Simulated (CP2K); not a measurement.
Consider 2-carboxythiophene at its PBE geometry (Å).

```xyz
12

O     2.2675   -1.2468    1.1708
C     1.7688   -0.4838    0.3488
O     2.5229    0.2280   -0.5631
C     0.3356   -0.2221    0.2158
C    -0.3429    0.6131   -0.6585
C    -1.7433    0.5803   -0.4607
C    -2.1053   -0.2800    0.5597
S    -0.7547   -1.0445    1.2766
H     3.4488   -0.0255   -0.3704
H     0.1675    1.2181   -1.4038
H    -2.4591    1.1611   -1.0381
H    -3.1057   -0.4977    0.9229
```

Method: CP2K XAS_TDP, all-electron GAPW, PBEh(45%), aug-cc-pVDZ, TDA, GW2X-corrected core level, ZORA, spin–orbit coupling.

Q: Predict the bright core excitations at the S L₂,₃ edge.

Leading lines: S8 168.98 eV. The leading line of an atom is its first one with 35 % of the strongest within 2.5 eV of its lowest line over the strength cut. Core ionisation energies at this level: S8 171.54/171.63/172.67 eV; the 2p½ level lies 1.09 eV above the 2p3/2 pair.

The first six lines of each atom computed with a strength over 0.0003:

```csv
atom,energy (eV),states,"strength, one atom",above the computed threshold
S8 (bonded to 2 C),167.59,2,0.0021,
,167.77,3,0.0008,
,167.99,1,0.0014,
,168.66,2,0.0018,
,168.98,1,0.0036,
,169.62,1,0.0004,
```

Lines are vertical, at one geometry, with no vibrational structure. GW2X ionisation energies and lines can be off by 1 to 2 eV either way, and a good line position may hide errors that cancel. Rydberg lines, and the discretised continuum above threshold, depend on the basis and the box.

Cost of the run (CP2K, core-level spectrum, PBEh(45%), all-electron, C5H4O2S, 12 atoms, basis aug-cc-pVDZ): 38 s of wall time on 2 threads of Arm Neoverse V2, shared host.

[Banner, clock and machine lines of the logs are left out without a mark of their own.]

[Logs are printed without paths, hosts, clocks, repeated set-up lines and the standing remarks that a program may print on its own settings, such as how far it seeks lower states.]

[Hosts, paths, dates, database ids (printed as entryN), source tags and the programs' standing remarks are cut or masked in the printed files.]
